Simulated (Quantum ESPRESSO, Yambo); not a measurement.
An input for Yambo 5.3.0 (MoSe2 (2H monolayer)):

```
HF_and_locXC
gw0
dyson
ppa
em1d
rim_cut
rim_w
RandQpts= 3000000
RandGvec= 100 RL
CUTGeo= "slab z"
RandGvecW= 9 RL
EXXRLvcs= 104 Ry
VXCRLvcs= 416 Ry
Chimod= "HARTREE"
% BndsRnXp
 1 | 88 |
%
NGsBlkXp= 7 Ry
% LongDrXp
 1 | 1 | 0 |
%
% GbndRnge
 1 | 88 |
%
DysSolver= "n"
ExtendOut
PPAPntXp= 27.21138 eV
% QPkrange
 1 | 7 | 25 | 36 |
%
GfnQPdb= "E < ./gw2/ndb.QP"
```

```sh
OMP_NUM_THREADS=2 mpirun -n 4 yambo -F gw3.in -J gw3,gw1_W -C gw3 > gw3.log
```

The stored states that it reads are on a 6×6×1 mesh. The cell holds 3 atoms: 1 Mo and 2 Se. Its edges and angles: a = 3.321 Å, b = 3.321 Å, c = 16.000 Å, α = 90.0°, β = 90.0°, γ = 120.0°. It derives from  ([{'formula': 'MoSe2', 'spacegroup': 194, 'source': 'prototype of the bulk crystal'}]). Vacuum lies along c.

Question: How long will it take on 4 MPI ranks of Arm Neoverse V2, shared host, and how much memory?

It took 4.2 min; on shared hardware allow 2.1 min to 8.5 min. Peak host memory was 5.0 GiB.

The screening grows as filled bands × empty bands × pairs of k points, times the square of the screening basis for the matrix.

[Paths, hosts, dates, memory and timing lines, banners, echoed tables and standing remarks are left out of the program output.]

[Logs are printed without paths, hosts, clocks, repeated set-up lines and the standing remarks that a program may print on its own settings, such as how far it seeks lower states.]

[Runs of the session that timed out or met a known fault of the program may be left out.]

[Hosts, paths, dates, database ids (printed as entryN), source tags and the programs' standing remarks are cut or masked in the printed files.]

[This study's Quantum ESPRESSO runs used version 7.5.]
